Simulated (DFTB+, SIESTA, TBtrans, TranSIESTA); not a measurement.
## tetrafluorobenzenedithiolate between two Ag chains (relaxed at zero bias, lead layers held): electron transport

Which level of theory is enough for the transmission of tetrafluorobenzenedithiolate between two Ag chains (relaxed at zero bias, lead layers held)? The current runs along the third cell vector; the first and last atoms are layers of the leads.

Method: PBE, numerical atomic orbitals (DZP), PseudoDojo norm-conserving files converted to PSML; other levels are named step by step, in the first sound run; inputs show where later runs differ, in SIESTA 5.4.2, TranSIESTA 5.4.2, TBtrans 5.4.2, DFTB+ 25.1 and DFTB+ 25.1, with a numpy script.

### 1. The starting structure

The cell holds 22 atoms: 10 Ag, 2 S, 6 C and 4 F. Cell: a = 15.085 Å, b = 9.000 Å, c = 33.359 Å, α = 90.0°, β = 90.0°, γ = 90.0°. Regions: left electrode layer, 3 atoms (3 Ag); scattering region, 16 atoms (4 Ag, 2 S, 6 C and 4 F); right electrode layer, 3 atoms (3 Ag). Vacuum lies along a and b. The structure's axis is c.

### 2. Relaxation with the leads held

Contact distances set the coupling to the leads, so they are relaxed before any transport step; the lead layers are held so that they stay copies of the electrode cell.

File RELAX.fdf:

```
SystemLabel RELAX
NumberOfAtoms 22
NumberOfSpecies 4
%block ChemicalSpeciesLabel
  1 47 Ag
  2 16 S
  3 6 C
  4 9 F
%endblock ChemicalSpeciesLabel
LatticeConstant 1.0 Ang
%block LatticeVectors
  15.084560 0.000000 0.000000
  0.000000 9.000000 0.000000
  0.000000 0.000000 33.358715
%endblock LatticeVectors
AtomicCoordinatesFormat Ang
%block AtomicCoordinatesAndAtomicSpecies
  7.542280 4.500000 1.330000 1
  7.542280 4.500000 3.990000 1
  7.542280 4.500000 6.650000 1
  7.542280 4.500000 9.310000 1
  7.542280 4.500000 11.970000 1
  9.457467 4.499999 13.481840 2
  9.460143 4.500003 15.263810 3
  7.089583 4.499999 15.330899 4
  11.834560 4.500000 15.335934 4
  10.657868 4.500002 15.981397 3
  8.263627 4.500004 15.982136 3
  8.263626 4.500007 17.376580 3
  10.657868 4.500005 17.377318 3
  11.834560 4.500007 18.022782 4
  7.089583 4.500006 18.027816 4
  9.460143 4.500008 18.094906 3
  9.457468 4.500011 19.876877 2
  7.542280 4.500000 21.388715 1
  7.542280 4.500000 24.048715 1
  7.542280 4.500000 26.708715 1
  7.542280 4.500000 29.368715 1
  7.542280 4.500000 32.028715 1
%endblock AtomicCoordinatesAndAtomicSpecies
XC.Functional GGA
XC.Authors PBE
PAO.BasisSize DZP
PAO.EnergyShift 0.01 Ry
PAO.SplitNorm 0.15
Mesh.Cutoff 300 Ry
ElectronicTemperature 800 K
Spin non-polarized
MaxSCFIterations 100
SCF.MustConverge false
SCF.DM.Tolerance 0.0002
SCF.H.Tolerance 0.002 eV
SCF.Mixer.Method Pulay
SCF.Mixer.Weight 0.1
SCF.Mixer.History 10
WriteMullikenPop 1
%block kgrid.MonkhorstPack
  1 0 0 0.0
  0 1 0 0.0
  0 0 3 0.0
%endblock kgrid.MonkhorstPack
MD.TypeOfRun Broyden
MD.Steps 40
MD.MaxForceTol 0.05 eV/Ang
MD.MaxDispl 0.15 Ang
Geometry.Must.Converge false
WriteForces true
WriteMDXmol true
%block Geometry.Constraints
  atom [1 -- 3]
  atom [20 -- 22]
%endblock Geometry.Constraints
```

Started as:

```bash
OMP_NUM_THREADS=1 mpirun -n 2 siesta RELAX.fdf > relax.out
```

The log of the run:

```text
[set-up: chosen lines alone; mixer, timer, moment and ruler lines and repeats of a warning are left out throughout]
                           *  WELCOME TO SIESTA  *
reinit: Reading from file RELAX.fdf
reinit: System Label: RELAX
Semicore shell(s) with  8 electrons included in the valence for Ag
%block PAO.Basis                 # Define Basis set
# WARNING: This information might be incomplete!
Ag                    5                    # Species label, number of l-shells
 n=4   0   1                         # n, l, Nzeta
   2.481
   1.000
 n=5   0   2                         # n, l, Nzeta
   6.899      5.057
   1.000      1.000
 n=4   1   1                         # n, l, Nzeta
   2.799
   1.000
 n=5   1   1                         # n, l, Nzeta
   6.899
   1.000
 n=4   2   2                         # n, l, Nzeta
   4.369      2.859
   1.000      1.000
S                     2                    # Species label, number of l-shells
 n=3   0   2                         # n, l, Nzeta
   4.449      3.085
   1.000      1.000
 n=3   1   2 P   1                   # n, l, Nzeta, Polarization, NzetaPol
   5.501      3.851
   1.000      1.000
C                     2                    # Species label, number of l-shells
 n=2   0   2                         # n, l, Nzeta
   4.484      3.048
   1.000      1.000
 n=2   1   2 P   1                   # n, l, Nzeta, Polarization, NzetaPol
   5.436      3.692
   1.000      1.000
F                     2                    # Species label, number of l-shells
 n=2   0   2                         # n, l, Nzeta
   3.215      2.050
   1.000      1.000
 n=2   1   2 P   1                   # n, l, Nzeta, Polarization, NzetaPol
   3.929      2.489
   1.000      1.000
%endblock PAO.Basis
siesta: System type = chain
initatomlists: Number of atoms, orbitals, and projectors:     22   346   316
redata: Spin configuration                          = none
redata: Mesh Cutoff                                 =   300.0000 Ry
redata: Max. number of SCF Iter                     =      100
Total number of electrons:   254.000000
siesta: k-grid: Number of k-points = 2
  [ 1 -- 3 ]
  [ 20 -- 22 ]
                        Begin Broyden opt. move =      0
Attempting to read DM from file... Failed...
InitMesh: MESH = 160 x 96 x 360 = 5529600
InitMesh: Mesh cutoff (required, used) =   300.000   310.940 Ry
[...]
iscf     Eharris(eV)        E_KS(eV)     FreeEng(eV)     dDmax    Ef(eV) dHmax(eV)
   scf:    1   -46164.702792   -46327.622486   -46328.032639  1.809326 -2.196063 24.608081
   scf:    2   -46410.028345   -46383.011578   -46383.257505  0.822972 -3.431378 18.723240
   scf:    3   -46404.077708   -46398.942920   -46399.065820  0.551065 -3.905107  9.085806
   scf:    4   -46390.490570   -46400.693985   -46400.771390  0.581503 -3.949789  7.446870
   scf:    5   -46397.952858   -46399.366621   -46399.411011  0.028806 -3.901385  8.629454
   scf:    6   -46389.129806   -46402.395854   -46402.458140  0.608201 -4.312231  6.205903
   scf:    7   -46406.157542   -46404.547482   -46404.665125  0.063339 -4.377731  3.636952
   scf:    8   -46405.969749   -46405.672614   -46405.854932  0.153142 -4.363950  0.685705
   scf:    9   -46402.327405   -46404.694534   -46404.874319  0.221864 -4.295437  3.342817
   scf:   10   -46405.604709   -46405.718099   -46405.905333  0.197187 -4.354495  0.280592
   scf:   11   -46405.528259   -46405.649814   -46405.829000  0.034976 -4.351371  0.983664
   scf:   12   -46405.368856   -46405.655531   -46405.850334  0.101669 -4.331930  0.862891
[... 148 or more further cycles, with the geometry moves between them ...]
   scf:    1   -46406.189809   -46406.133351   -46406.322449  0.018334 -4.310439  0.056618
   scf:    2   -46406.069298   -46406.113996   -46406.299329  0.021398 -4.316106  0.514834
   scf:    3   -46406.129540   -46406.133590   -46406.322709  0.020093 -4.310325  0.033497
   scf:    4   -46406.133915   -46406.133777   -46406.322782  0.000881 -4.310422  0.007512
   scf:    5   -46406.133828   -46406.133804   -46406.322789  0.000209 -4.310417  0.002695
   scf:    6   -46406.133810   -46406.133807   -46406.322790  0.000062 -4.310437  0.001681
SCF Convergence by DM+H criterion
max |DM_out - DM_in|         :     0.0000624121
max |H_out - H_in|      (eV) :     0.0016812099
SCF cycle converged after 6 iterations
[...]
siesta: E_KS(eV) =           -46406.1338
[...]
Max    0.051551    constrained
[...]
Begin Broyden opt. move =     15
[...]
InitMesh: MESH = 160 x 96 x 360 = 5529600
InitMesh: Mesh cutoff (required, used) =   300.000   310.940 Ry
[...]
iscf     Eharris(eV)        E_KS(eV)     FreeEng(eV)     dDmax    Ef(eV) dHmax(eV)
   scf:    1   -46406.168912   -46406.134208   -46406.321844  0.006937 -4.314371  0.175859
   scf:    2   -46402.248595   -46404.863381   -46405.040075  0.186165 -4.255211  3.840627
   scf:    3   -46406.175820   -46406.135493   -46406.324637  0.178112 -4.311905  0.019662
   scf:    4   -46406.135469   -46406.135491   -46406.324672  0.000661 -4.311942  0.008692
   scf:    5   -46406.135542   -46406.135518   -46406.324677  0.000222 -4.312002  0.003980
   scf:    6   -46406.135515   -46406.135517   -46406.324678  0.000067 -4.312033  0.001993
SCF Convergence by DM+H criterion
max |DM_out - DM_in|         :     0.0000670033
max |H_out - H_in|      (eV) :     0.0019931715
SCF cycle converged after 6 iterations
[...]
siesta: E_KS(eV) =           -46406.1355
[...]
Max    0.041054    constrained
[...]
outcoor: Relaxed atomic coordinates (Ang):
[...]
siesta: Final energy (eV):
siesta:  Band Struct. =   -6989.655686
siesta:       Kinetic =   17167.909591
siesta:       Hartree =   44658.354097
siesta:         Edftu =       0.000000
siesta:       Eso     =       0.000000
siesta:    Ext. field =       0.000000
siesta:         Exch. =   -7010.922612
siesta:         Corr. =    -414.304772
siesta:     Bulk bias =       0.000000
siesta:   Exch.-corr. =   -7425.227384
siesta:  Ion-electron = -106981.510755
siesta:       Ion-ion =    6174.338934
siesta:       Ekinion =       0.000000
siesta: D3 dispersion =       0.000000
siesta:         Total =  -46406.135517
siesta:         Fermi =      -4.312033
siesta: Atomic forces (eV/Ang):
siesta:      1    0.000604   -0.000000    0.018702
siesta:      2    0.000432   -0.000000   -0.024624
siesta:      3   -0.012343    0.000000    0.069780
siesta:      4    0.031571    0.000000   -0.041054
siesta:      5    0.032073    0.000000   -0.035101
siesta:      6   -0.008931   -0.000001   -0.005683
siesta:      7   -0.007990    0.000002   -0.003144
siesta:      8   -0.007203    0.000001    0.009943
siesta:      9   -0.000127   -0.000000    0.004125
siesta:     10   -0.023505   -0.000000    0.017716
siesta:     11   -0.016296   -0.000003   -0.019052
siesta:     12   -0.016612    0.000001    0.018853
siesta:     13   -0.023427    0.000001   -0.017777
siesta:     14   -0.000129   -0.000001   -0.004092
siesta:     15   -0.007191    0.000001   -0.009924
siesta:     16   -0.007870   -0.000000    0.003145
siesta:     17   -0.008667    0.000001    0.005755
siesta:     18    0.031891    0.000001    0.035238
siesta:     19    0.031571   -0.000001    0.041019
siesta:     20   -0.012342    0.000000   -0.069760
siesta:     21    0.000432   -0.000000    0.024629
siesta:     22    0.000604    0.000000   -0.018694
siesta: ----------------------------------------
siesta:    Tot   -0.023454    0.000000    0.000001
[...]
WARNING: BASIS_ENTHALPY and BASIS_HARRIS_ENTHALPY files are deprecated. They will be removed in future releases.
[...]
Mulliken Atomic Populations:
Atom #   charge [q] valence [e]  Species
     1     0.006830   18.993170  Ag
     2    -0.012109   19.012109  Ag
     3     0.032646   18.967354  Ag
     4    -0.061297   19.061297  Ag
     5     0.095802   18.904198  Ag
     6    -0.095501    6.095501  S
     7     0.072621    3.927379  C
     8     0.019379    6.980621  F
     9     0.021616    6.978384  F
    10    -0.046097    4.046097  C
    11    -0.033881    4.033881  C
    12    -0.033880    4.033880  C
    13    -0.046096    4.046096  C
    14     0.021614    6.978386  F
    15     0.019376    6.980624  F
    16     0.072622    3.927378  C
    17    -0.095503    6.095503  S
    18     0.095795   18.904205  Ag
    19    -0.061301   19.061301  Ag
    20     0.032645   18.967355  Ag
    21    -0.012112   19.012112  Ag
    22     0.006831   18.993169  Ag
--------------------
 Total    -0.000000
[...]
Job completed
Job completed
```

The job ended after 4.4 min (2 MPI ranks of AMD EPYC 9R45, shared host; peak memory 1.2 GiB).

Relaxation path:

```csv
step,energy less that of the first step (eV)
1,0.0000
2,-0.1472
3,-0.2265
4,-0.2503
5,-0.2694
6,-0.3033
7,-0.3173
8,-0.3705
9,-0.3858
10,-0.3893
11,-0.3962
12,-0.4016
13,-0.4026
14,-0.4033
15,-0.4067
```

The atoms that moved most (Å):

```csv
atom,dx,dy,dz,length
Ag18,0.204,0.000,-0.033,0.207
Ag5,0.204,0.000,0.033,0.207
S6,0.133,0.000,-0.001,0.133
S17,0.133,0.000,0.001,0.133
F8,-0.091,0.000,-0.016,0.092
F15,-0.091,0.000,0.016,0.092
C16,-0.067,0.000,0.059,0.089
C7,-0.067,0.000,-0.059,0.089
```

Final coordinates:

```xyz
22
Lattice="15.0846 0.0000 0.0000 0.0000 9.0000 0.0000 0.0000 0.0000 33.3587" Properties=species:S:1:pos:R:3
Ag    7.5423    4.5000    1.3300
Ag    7.5423    4.5000    3.9900
Ag    7.5423    4.5000    6.6500
Ag    7.5696    4.5000    9.3145
Ag    7.7468    4.5000   12.0035
S     9.5905    4.5000   13.4810
C     9.3934    4.5000   15.2050
F     6.9991    4.5000   15.3151
F    11.7877    4.5000   15.3345
C    10.6052    4.5000   15.9804
C     8.1810    4.5000   15.9741
C     8.1810    4.5000   17.3846
C    10.6052    4.5000   17.3784
F    11.7877    4.5000   18.0242
F     6.9991    4.5000   18.0436
C     9.3934    4.5000   18.1537
S     9.5904    4.5000   19.8777
Ag    7.7468    4.5000   21.3552
Ag    7.5696    4.5000   24.0442
Ag    7.5423    4.5000   26.7087
Ag    7.5423    4.5000   29.3687
Ag    7.5423    4.5000   32.0287
```

This step gave:

```
free energy                            : -46406.3247 eV
Fermi energy                           : -4.312 eV
orbitals                               : 346
largest force component on a free atom : 0.04105 eV/Å
geometry steps                         : 16
```

The path lists 15 of the run's 16 geometries; the energy of the last one is missing from the table. From the first geometry to the last the energy changes by -0.408 eV.

### 3. The electrode

This step: PBE, numerical atomic orbitals (DZP), PseudoDojo norm-conserving files converted to PSML; periodic bulk run (SIESTA 5.4.2).

System of this step: principal layer of the lead. The cell holds 3 atoms: 3 Ag. Its edges and angles: a = 15.085 Å, b = 9.000 Å, c = 7.980 Å, α = 90.0°, β = 90.0°, γ = 90.0°. Vacuum lies along a and b. The structure's axis is c.

First the electrode alone: a periodic run of one principal layer, saved for the self-energies. Its Fermi level is the reference for all that follows.

File ELEC.fdf:

```
SystemLabel ELEC
NumberOfAtoms 3
NumberOfSpecies 4
%block ChemicalSpeciesLabel
  1 47 Ag
  2 16 S
  3 6 C
  4 9 F
%endblock ChemicalSpeciesLabel
LatticeConstant 1.0 Ang
%block LatticeVectors
  15.084560 0.000000 0.000000
  0.000000 9.000000 0.000000
  0.000000 0.000000 7.980000
%endblock LatticeVectors
AtomicCoordinatesFormat Ang
%block AtomicCoordinatesAndAtomicSpecies
  7.542280 4.500000 1.330000 1
  7.542280 4.500000 3.990000 1
  7.542280 4.500000 6.650000 1
%endblock AtomicCoordinatesAndAtomicSpecies
XC.Functional GGA
XC.Authors PBE
PAO.BasisSize DZP
PAO.EnergyShift 0.01 Ry
PAO.SplitNorm 0.15
Mesh.Cutoff 300 Ry
ElectronicTemperature 300 K
Spin non-polarized
MaxSCFIterations 200
SCF.MustConverge true
SCF.DM.Tolerance 0.0001
SCF.H.Tolerance 0.001 eV
SCF.Mixer.Method Pulay
SCF.Mixer.Weight 0.1
SCF.Mixer.History 10
WriteMullikenPop 1
%block kgrid.MonkhorstPack
  1 0 0 0.0
  0 1 0 0.0
  0 0 38 0.0
%endblock kgrid.MonkhorstPack
Diag.ParallelOverK true
TS.HS.Save true
TS.DE.Save true
```

Started as:

```bash
OMP_NUM_THREADS=1 mpirun -n 2 siesta ELEC.fdf > dzp.lead.out
```

The log of the run:

```text
[set-up: chosen lines alone; mixer, timer, moment and ruler lines and repeats of a warning are left out throughout]
                           *  WELCOME TO SIESTA  *
reinit: Reading from file ELEC.fdf
reinit: System Label: ELEC
Semicore shell(s) with  8 electrons included in the valence for Ag
%block PAO.Basis                 # Define Basis set
# WARNING: This information might be incomplete!
Ag                    5                    # Species label, number of l-shells
 n=4   0   1                         # n, l, Nzeta
   2.481
   1.000
 n=5   0   2                         # n, l, Nzeta
   6.899      5.057
   1.000      1.000
 n=4   1   1                         # n, l, Nzeta
   2.799
   1.000
 n=5   1   1                         # n, l, Nzeta
   6.899
   1.000
 n=4   2   2                         # n, l, Nzeta
   4.369      2.859
   1.000      1.000
S                     2                    # Species label, number of l-shells
 n=3   0   2                         # n, l, Nzeta
   4.449      3.085
   1.000      1.000
 n=3   1   2 P   1                   # n, l, Nzeta, Polarization, NzetaPol
   5.501      3.851
   1.000      1.000
C                     2                    # Species label, number of l-shells
 n=2   0   2                         # n, l, Nzeta
   4.484      3.048
   1.000      1.000
 n=2   1   2 P   1                   # n, l, Nzeta, Polarization, NzetaPol
   5.436      3.692
   1.000      1.000
F                     2                    # Species label, number of l-shells
 n=2   0   2                         # n, l, Nzeta
   3.215      2.050
   1.000      1.000
 n=2   1   2 P   1                   # n, l, Nzeta, Polarization, NzetaPol
   3.929      2.489
   1.000      1.000
%endblock PAO.Basis
siesta: System type = chain
initatomlists: Number of atoms, orbitals, and projectors:      3    57    54
redata: Spin configuration                          = none
redata: Mesh Cutoff                                 =   300.0000 Ry
redata: Max. number of SCF Iter                     =      200
Total number of electrons:    57.000000
siesta: k-grid: Number of k-points = 20
Attempting to read DM from file... Failed...
InitMesh: MESH = 160 x 96 x 90 = 1382400
InitMesh: Mesh cutoff (required, used) =   300.000   310.940 Ry
[...]
iscf     Eharris(eV)        E_KS(eV)     FreeEng(eV)     dDmax    Ef(eV) dHmax(eV)
   scf:    1   -12604.166323   -12630.587334   -12630.607947  1.592533 -2.130429 16.297942
   scf:    2   -12648.560453   -12640.744817   -12640.755576  0.779221 -3.235784  8.905321
   scf:    3   -12646.078892   -12643.831503   -12643.834109  0.339067 -3.771673  3.561186
   scf:    4   -12644.610970   -12644.355980   -12644.358491  0.166081 -4.110073  0.270032
   scf:    5   -12644.359401   -12644.357846   -12644.360361  0.007565 -4.151271  0.128983
   scf:    6   -12644.358724   -12644.358370   -12644.360890  0.005812 -4.185337  0.021037
   scf:    7   -12644.358397   -12644.358388   -12644.360907  0.001095 -4.189283  0.001086
mix: Pulay -- inversion failed, > SVD [rank/size] 4 / 6
   scf:    8   -12644.358388   -12644.358388   -12644.360907  0.000030 -4.189337  0.000478
SCF Convergence by DM+H criterion
max |DM_out - DM_in|         :     0.0000303294
max |H_out - H_in|      (eV) :     0.0004780227
SCF cycle converged after 8 iterations
[...]
siesta: E_KS(eV) =           -12644.3584
[...]
Max    0.000000    constrained
[...]
siesta: Final energy (eV):
siesta:  Band Struct. =   -1813.940192
siesta:       Kinetic =    4360.586375
siesta:       Hartree =   11411.113257
siesta:         Edftu =       0.000000
siesta:       Eso     =       0.000000
siesta:    Ext. field =       0.000000
siesta:         Exch. =   -1791.401871
siesta:         Corr. =    -100.484729
siesta:     Bulk bias =       0.000000
siesta:   Exch.-corr. =   -1891.886600
siesta:  Ion-electron =  -27413.345058
siesta:       Ion-ion =     889.173638
siesta:       Ekinion =       0.000000
siesta: D3 dispersion =       0.000000
siesta:         Total =  -12644.358388
siesta:         Fermi =      -4.189337
[...]
WARNING: BASIS_ENTHALPY and BASIS_HARRIS_ENTHALPY files are deprecated. They will be removed in future releases.
[...]
Mulliken Atomic Populations:
Atom #   charge [q] valence [e]  Species
     1     0.000000   19.000000  Ag
     2     0.000000   19.000000  Ag
     3    -0.000000   19.000000  Ag
--------------------
 Total     0.000000
[...]
Job completed
Job completed
```

Wall time 6.7 s (2 MPI ranks); peak memory 0.57 GiB.

This step gave:

```yaml
free_energy: -12644.3609 eV
fermi_energy: -4.189 eV
orbitals: 57
largest_coupling_past_the_next_principal_layer: 0 eV
```

SIESTA lists orbital radii in bohr. The longest on the lead's atoms, 6.90 bohr, is 3.65 Å, so two such orbitals overlap up to 7.30 Å; the nearest atoms of layers two apart are 10.64 Å apart. The projectors of the pseudopotentials let the Hamiltonian reach a little farther than the overlap.

The open system couples each principal layer to its neighbours alone. The stored Hamiltonian has no element past the next layer.

(Continued in part 2 of 4.)

[Logs are printed without paths, hosts, clocks, repeated set-up lines and the standing remarks that a program may print on its own settings, such as how far it seeks lower states.]

[Hosts, paths, dates, database ids (printed as entryN), source tags and the programs' standing remarks are cut or masked in the printed files.]

[The hand estimate by Mott's formula is printed only where it lies within 25 % of the full integral.]
